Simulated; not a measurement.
## Rb3Sb (model cell, started as anti-ReO3 type), mode at q = (-0.5, -0.5, -0.5) of 12.0i cm⁻¹, pattern of space group no. 167: energy from the parent against largest atomic shift, fitted and tested on a withheld row

System: Rb3Sb (model cell, started as anti-ReO3 type), mode at q = (-0.5, -0.5, -0.5) of 12.0i cm⁻¹, pattern of space group no. 167, 2 Sb and 6 Rb in the cell. Cell as run: a = 10.055, b = 10.055, c = 10.055 Å, angles 90.0, 60.0, 60.0°, 8 atoms. From the study “Rb3Sb (model cell, started as anti-ReO3 type): a soft mode frozen in”.

Method: DFT PBEsol, scalar-relativistic, plane waves, PAW; PAW set soft_1. Settings shared by all rows: cutoff 420 eV, 6×6×6 k-mesh, Methfessel-Paxton occupations, smearing width 0.2 eV. Each path keeps the symmetry of its pattern, so a lower phase may lie along a pattern not tried. An optical mode within 15 cm⁻¹ of zero is at the mercy of small errors in the force constants, and even its sign is uncertain. Spin-orbit coupling is left out, which can matter for the heavy elements here. A phonon run warned that its eigensolver left some bands unconverged in a pass. The starting cell was built on a prototype and not taken from a measurement, so the phase need not exist.

The table, with one value held back:

| largest atomic shift (Å) | energy from the parent (meV/atom) |
| --- | --- |
| 0 | 0.000 |
| 0.04 | -0.027 |
| 0.08 | -0.105 |
| 0.14 | -0.314 |
| 0.22 | ? |
| 0.32 | -1.363 |
| 0.45 | -2.054 |
| 0.6 | -1.946 |

**Question.** Fit the rows given and predict the energy from the parent at largest atomic shift = 0.22 Å.

**Law.** Measured from the parent, where it is zero, the energy is expanded in even powers of the amplitude, as for a mode whose two signs are alike. In symbols, E = c2 u² + c4 u⁴ + c6 u⁶, with energy from the parent in meV/atom.

**Fit.** Least squares on 6 rows gives c2 = -16.6748, c4 = 33.4772 and c6 = -6.03773.

| largest atomic shift (Å) | computed | fit | computed − fit |
| --- | --- | --- | --- |
| 0.04 | -0.027 | -0.0266 | -0.0004 |
| 0.08 | -0.105 | -0.1053 | 0.0003 |
| 0.14 | -0.314 | -0.3140 | 0.0000 |
| 0.32 | -1.363 | -1.3629 | -0.0001 |
| 0.45 | -2.054 | -2.0540 | 0.0000 |
| 0.6 | -1.946 | -1.9460 | 0.0000 |

The quadratic term is negative, so the parent is unstable along this mode; the fit's minimum lies at u = 0.518 Å, 2.18 meV/atom down.

**Prediction.** At largest atomic shift = 0.22 Å the law predicts -0.7293 meV/atom. The computed value is -0.729 meV/atom, within one unit of its last digit of the prediction. The row lies between fitted rows, so this is an interpolation. The miss is of the size of the rounding of the printed values.

Measured cost of this study's runs, whether or not they are used above (PBEsol, Rb3Sb, cutoff 420 eV), all on 4 threads of Arm Neoverse V1, shared host:

| run | atoms | k-mesh | q-mesh | runs | wall time |
| --- | --- | --- | --- | --- | --- |
| SCF | 4 | 4×4×4 | – | 1 | 1.8 s |
| cell relaxation | 4 | 6×6×6 | – | 3 | 7.1 to 17 s each |
| DFPT phonons | 4 | 6×6×6 | – | 1 | 66 s |
| DFPT phonons | 4 | 6×6×6 | 2×2×2 | 1 | 5.2 min |
| SCF | 8 | 6×6×6 | – | 16 | 13 to 28 s each |
| cell relaxation | 8 | 6×6×6 | – | 2 | 45 s to 2.7 min each |
| DFPT phonons | 8 | 6×6×6 | – | 1 | 33 min |

[Hosts, paths, dates, database ids (printed as entryN), source tags and the programs' standing remarks are cut or masked in the printed files.]
